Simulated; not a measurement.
# La on Cu(111): change of the work function

Aim: the work function of Cu(111) at several coverages of La (fcc site), and the dipole that each adsorbate carries.

Method: plane-wave DFT, PBE, built-in PAW, in the first sound run; inputs show where later runs differ.

Report form: the programs' logs are mostly left out.

### Step 1. Starting point

The cell holds 4 atoms: 4 Cu. Cell: a = 2.553 Å, b = 2.553 Å, c = 24.253 Å, α = 90.0°, β = 90.0°, γ = 60.0°. Vacuum lies along c.

### Step 2. The clean slab

The bare slab comes first, as the zero from which every change is counted. The two lowest layers are held at bulk places and the upper ones relax. The dipole correction removes the false field that a one-sided slab makes across the periodic vacuum, so each face gets a flat vacuum level of its own.

File input.yaml:

```yaml
crystal:
  lattice:
    - [2.5526554801, 0.0, 0.0]
    - [1.27632774, 2.2106644929, 0.0]
    - [0.0, 0.0, 24.2527034153]
  atoms:
    - { symbol: Cu, position: [0.0, 0.0, 0.3710926508] }
    - { symbol: Cu, position: [0.3333333333, 0.3333333333, 0.4570308836] }
    - { symbol: Cu, position: [0.6666666667, 0.6666666667, 0.5429691164] }
    - { symbol: Cu, position: [0.0, 0.0, 0.6289073492] }
kpoints:
  mp_grid: { grid: [13, 13, 1] }
hamiltonian:
  xc: pbe
scf:
  occupations: { method: fermi_dirac, width: 0.1 }
  convergence: { dr2_threshold: 1.0e-08 }
efield:
  axis: 3
  dipole_correction: true
  ramp_position: 0.97
  ramp_width: 0.06
relax:
  f_tol: 0.02
  max_steps: 60
  constraints: [{ sites: [0, 1] }]
output:
  write_potential: true
  write_density: true
  volumetric_format: npy
```

Command:

```console
$ dft run input.yaml --threads 4 --pin off --max-ram 12288MiB --backend cpu --events-out ev --progress --plain --runs-dir out
```

Run time: 12 s. Hardware: 4 threads of Arm Neoverse V1, shared host; peak memory 0.52 GiB.

Step by step:

```
step  energy less that of the first step (eV)  largest force component (eV/Å)
   1                                   0.0000                          0.0453
   2                                  -0.0002                          0.0271
   3                                  -0.0002                          0.0005
```

Forces are held to the 6 operations that the run works with; a distortion that breaks them can't arise in this run.

The atoms that moved most (Å):

```
atom     dx     dy     dz  length
 Cu3  0.000  0.000  0.011   0.011
 Cu4  0.000  0.000  0.010   0.010
```

Final coordinates:

```xyz
4
Lattice="2.5527 0.0000 0.0000 1.2763 2.2107 0.0000 0.0000 0.0000 24.2527" Properties=species:S:1:pos:R:3
Cu    0.0000    0.0000    9.0000
Cu    1.2763    0.7369   11.0842
Cu    2.5527    1.4738   13.1794
Cu    0.0000    0.0000   15.2629
```

This step gave:

```yaml
energy_at_zero_smearing: -26499.7518 eV
work_function_upper_face: 4.820 eV
dipole_along_the_normal: -1.71e-5 e·Å
```

Running mean over 2.084 Å of the planar mean; the ramp of the sawtooth is left out. Electron's electrostatic potential energy less the Fermi level against z:

```
z (Å)  electron's electrostatic potential energy less the Fermi level (eV)
  3.0                                                                 4.82
  3.5                                                                 4.82
  4.0                                                                 4.82
  4.5                                                                 4.82
  5.0                                                                 4.82
  5.5                                                                 4.81
  6.0                                                                 4.77
  6.5                                                                 4.63
  7.0                                                                 4.15
  7.5                                                                 2.06
  8.0                                                                -2.68
  8.5                                                                -7.04
  9.0                                                                -8.46
  9.5                                                                -8.67
 10.0                                                                -8.74
 10.5                                                                -8.80
 11.0                                                                -8.84
 11.5                                                                -8.81
 12.0                                                                -8.74
 12.5                                                                -8.76
 13.0                                                                -8.84
 13.5                                                                -8.83
 14.0                                                                -8.78
 14.5                                                                -8.72
 15.0                                                                -8.62
 15.5                                                                -8.11
 16.0                                                                -5.26
 16.5                                                               -0.244
 17.0                                                                 3.42
 17.5                                                                 4.46
 18.0                                                                 4.72
 18.5                                                                 4.79
 19.0                                                                 4.81
 19.5                                                                 4.82
 20.0                                                                 4.82
 20.5                                                                 4.82
 21.0                                                                 4.82
```

The relaxation took 3 steps and lowered the energy by 2.5e-4 eV; the largest force on the free atoms ends at 5.0e-4 eV/Å.

The work function of the upper face is 4.82 eV.

### Step 3. The covered slab, k-mesh 5×5×1, coverage 0.111 ML

System of this step: La/Cu(111). The cell holds 37 atoms: 36 Cu and 1 La. Its edges and angles: a = 7.658 Å, b = 7.658 Å, c = 27.503 Å, α = 90.0°, β = 90.0°, γ = 60.0°. Vacuum lies along c.

The clean slab as it ended is repeated in the plane and the adsorbate is set on one face; the cell's size fixes the coverage, and the k-mesh shrinks with it to keep the sampling density about even. Adsorbate and upper layers relax, since the dipole depends on the height.

File input.yaml:

```yaml
crystal:
  lattice:
    - [7.6579664403, 1.0e-10, 0.0]
    - [3.8289832201, 6.6319934787, 0.0]
    - [0.0, 0.0, 27.5029371546]
  atoms:
    - { symbol: Cu, position: [0.0, 0.0, 0.3272377764] }
    - { symbol: Cu, position: [0.1111111111, 0.1111111111, 0.4030200269] }
    - { symbol: Cu, position: [0.2222222222, 0.2222222222, 0.4791985682] }
    - { symbol: Cu, position: [0.0, 0.0, 0.5549542473] }
    - { symbol: Cu, position: [0.0, 0.3333333333, 0.3272377764] }
    - { symbol: Cu, position: [0.1111111111, 0.4444444444, 0.4030200269] }
    - { symbol: Cu, position: [0.2222222222, 0.5555555556, 0.4791985682] }
    - { symbol: Cu, position: [0.0, 0.3333333333, 0.5549542473] }
    - { symbol: Cu, position: [0.0, 0.6666666667, 0.3272377764] }
    - { symbol: Cu, position: [0.1111111111, 0.7777777778, 0.4030200269] }
    - { symbol: Cu, position: [0.2222222222, 0.8888888889, 0.4791985682] }
    - { symbol: Cu, position: [0.0, 0.6666666667, 0.5549542473] }
    - { symbol: Cu, position: [0.3333333333, 0.0, 0.3272377764] }
    - { symbol: Cu, position: [0.4444444444, 0.1111111111, 0.4030200269] }
    - { symbol: Cu, position: [0.5555555556, 0.2222222222, 0.4791985682] }
    - { symbol: Cu, position: [0.3333333333, 0.0, 0.5549542473] }
    - { symbol: Cu, position: [0.3333333333, 0.3333333333, 0.3272377764] }
    - { symbol: Cu, position: [0.4444444444, 0.4444444444, 0.4030200269] }
    - { symbol: Cu, position: [0.5555555556, 0.5555555556, 0.4791985682] }
    - { symbol: Cu, position: [0.3333333333, 0.3333333333, 0.5549542473] }
    - { symbol: Cu, position: [0.3333333333, 0.6666666667, 0.3272377764] }
    - { symbol: Cu, position: [0.4444444444, 0.7777777778, 0.4030200269] }
    - { symbol: Cu, position: [0.5555555556, 0.8888888889, 0.4791985682] }
    - { symbol: Cu, position: [0.3333333333, 0.6666666667, 0.5549542473] }
    - { symbol: Cu, position: [0.6666666667, 0.0, 0.3272377764] }
    - { symbol: Cu, position: [0.7777777778, 0.1111111111, 0.4030200269] }
    - { symbol: Cu, position: [0.8888888889, 0.2222222222, 0.4791985682] }
    - { symbol: Cu, position: [0.6666666667, 0.0, 0.5549542473] }
    - { symbol: Cu, position: [0.6666666667, 0.3333333333, 0.3272377764] }
    - { symbol: Cu, position: [0.7777777778, 0.4444444444, 0.4030200269] }
    - { symbol: Cu, position: [0.8888888889, 0.5555555556, 0.4791985682] }
    - { symbol: Cu, position: [0.6666666667, 0.3333333333, 0.5549542473] }
    - { symbol: Cu, position: [0.6666666667, 0.6666666667, 0.3272377764] }
    - { symbol: Cu, position: [0.7777777778, 0.7777777778, 0.4030200269] }
    - { symbol: Cu, position: [0.8888888889, 0.8888888889, 0.4791985682] }
    - { symbol: Cu, position: [0.6666666667, 0.6666666667, 0.5549542473] }
    - { symbol: La, position: [0.1111111111, 0.1111111111, 0.6727622236] }
kpoints:
  mp_grid: { grid: [5, 5, 1] }
hamiltonian:
  xc: pbe
scf:
  occupations: { method: fermi_dirac, width: 0.1 }
  convergence: { dr2_threshold: 1.0e-08 }
efield:
  axis: 3
  dipole_correction: true
  ramp_position: 0.97
  ramp_width: 0.06
relax:
  f_tol: 0.02
  max_steps: 60
  constraints:
    - { sites: [0, 1, 4, 5, 8, 9, 12, 13, 16, 17, 20, 21, 24, 25, 28, 29, 32, 33] }
output:
  bader: true
  write_potential: true
  write_density: true
  volumetric_format: npy
```

The job ended after 35 min (4 threads; peak memory 8.5 GiB).

Relaxation path:

```
step  energy less that of the first step (eV)  largest force component (eV/Å)
   1                                   0.0000                          2.2729
   2                                  -0.4924                          2.4160
   3                                  -1.0143                          2.3481
   4                                  -1.4742                          1.9074
   5                                  -1.7841                          0.9858
   6                                  -1.9470                          0.4904
   7                                  -1.9746                          0.3698
   8                                  -1.9829                          0.0405
   9                                  -1.9836                          0.0036
```

The run keeps the 6 symmetry operations that it works with, so distortions that break them were not tested.

The atoms that moved most (Å):

```
atom      dx      dy      dz  length
La37   0.000   0.000  -1.068   1.068
Cu20  -0.018  -0.010   0.107   0.109
Cu32   0.018  -0.010   0.107   0.109
Cu24   0.000   0.021   0.107   0.109
 Cu8   0.000   0.055  -0.063   0.083
 Cu4  -0.047  -0.027  -0.063   0.083
Cu16   0.047  -0.027  -0.063   0.083
Cu28   0.000   0.000   0.079   0.079
```

The relaxed structure:

```xyz
37
Lattice="7.6580 0.0000 0.0000 3.8290 6.6320 0.0000 0.0000 0.0000 27.5029" Properties=species:S:1:pos:R:3
Cu    0.0000    0.0000    9.0000
Cu    1.2763    0.7369   11.0842
Cu    2.5599    1.4780   13.1544
Cu   -0.0474   -0.0273   15.2001
Cu    1.2763    2.2107    9.0000
Cu    2.5527    2.9476   11.0842
Cu    3.8328    3.6822   13.2251
Cu    1.2763    2.2654   15.2001
Cu    2.5527    4.4213    9.0000
Cu    3.8290    5.1582   11.0842
Cu    5.1053    5.8867   13.1544
Cu    2.5525    4.4214   15.3417
Cu    2.5527    0.0000    9.0000
Cu    3.8290    0.7369   11.0842
Cu    5.1053    1.4782   13.2251
Cu    2.6000   -0.0273   15.2001
Cu    3.8290    2.2107    9.0000
Cu    5.1053    2.9476   11.0842
Cu    6.3778    3.6822   13.2251
Cu    3.8112    2.2004   15.3695
Cu    5.1053    4.4213    9.0000
Cu    6.3816    5.1582   11.0842
Cu    7.6776    5.8838   13.1608
Cu    5.1053    4.4419   15.3695
Cu    5.1053    0.0000    9.0000
Cu    6.3816    0.7369   11.0842
Cu    7.6507    1.4780   13.1544
Cu    5.1053   -0.0002   15.3417
Cu    6.3816    2.2107    9.0000
Cu    7.6580    2.9476   11.0842
Cu    8.9343    3.7071   13.1608
Cu    6.3995    2.2004   15.3695
Cu    7.6580    4.4213    9.0000
Cu    8.9343    5.1582   11.0842
Cu   10.1910    5.8838   13.1608
Cu    7.6581    4.4214   15.3417
La    1.2763    0.7369   17.4347
```

Numbers from this step:

* energy at zero smearing: -244748.2645 eV
* work function, upper face: 2.233 eV
* work function, lower face: 4.851 eV
* dipole along the normal: 0.7349 e·Å
* step between the vacuum levels: -2.618 eV

Running mean over 2.084 Å of the planar mean; the ramp of the sawtooth is left out. Electron's electrostatic potential energy less the Fermi level against z:

```
z (Å)  electron's electrostatic potential energy less the Fermi level (eV)
  3.5                                                                 4.85
  4.0                                                                 4.85
  4.5                                                                 4.85
  5.0                                                                 4.85
  5.5                                                                 4.84
  6.0                                                                 4.80
  6.5                                                                 4.66
  7.0                                                                 4.17
  7.5                                                                 2.07
  8.0                                                                -2.67
  8.5                                                                -7.02
  9.0                                                                -8.46
  9.5                                                                -8.67
 10.0                                                                -8.73
 10.5                                                                -8.79
 11.0                                                                -8.82
 11.5                                                                -8.79
 12.0                                                                -8.72
 12.5                                                                -8.74
 13.0                                                                -8.82
 13.5                                                                -8.77
 14.0                                                                -8.50
 14.5                                                                -8.43
 15.0                                                                -8.61
 15.5                                                                -8.46
 16.0                                                                -6.61
 16.5                                                                -2.85
 17.0                                                               -0.241
 17.5                                                                0.140
 18.0                                                                0.321
 18.5                                                                0.857
 19.0                                                                 1.52
 19.5                                                                 1.96
 20.0                                                                 2.12
 20.5                                                                 2.18
 21.0                                                                 2.21
 21.5                                                                 2.22
 22.0                                                                 2.23
 22.5                                                                 2.23
 23.0                                                                 2.23
 23.5                                                                 2.23
 24.0                                                                 2.23
```

The relaxation took 9 steps and lowered the energy by 2.0 eV; the largest force on the free atoms ends at 0.0036 eV/Å.

The covered face has 2.23 eV, -2.59 eV against the clean one; the bare back face has moved by +0.03 eV, a measure of how thin the slab is.

(Continued in part 2 of 2.)

[Logs are printed without paths, hosts, clocks, repeated set-up lines and the standing remarks that a program may print on its own settings, such as how far it seeks lower states.]

[Hosts, paths, dates, database ids (printed as entryN), source tags and the programs' standing remarks are cut or masked in the printed files.]

[Maps of the electrostatic potential energy from the program leave out the sawtooth potential of an applied field or a dipole correction, so their vacuum need not be flat; planar profiles and work functions include it.]
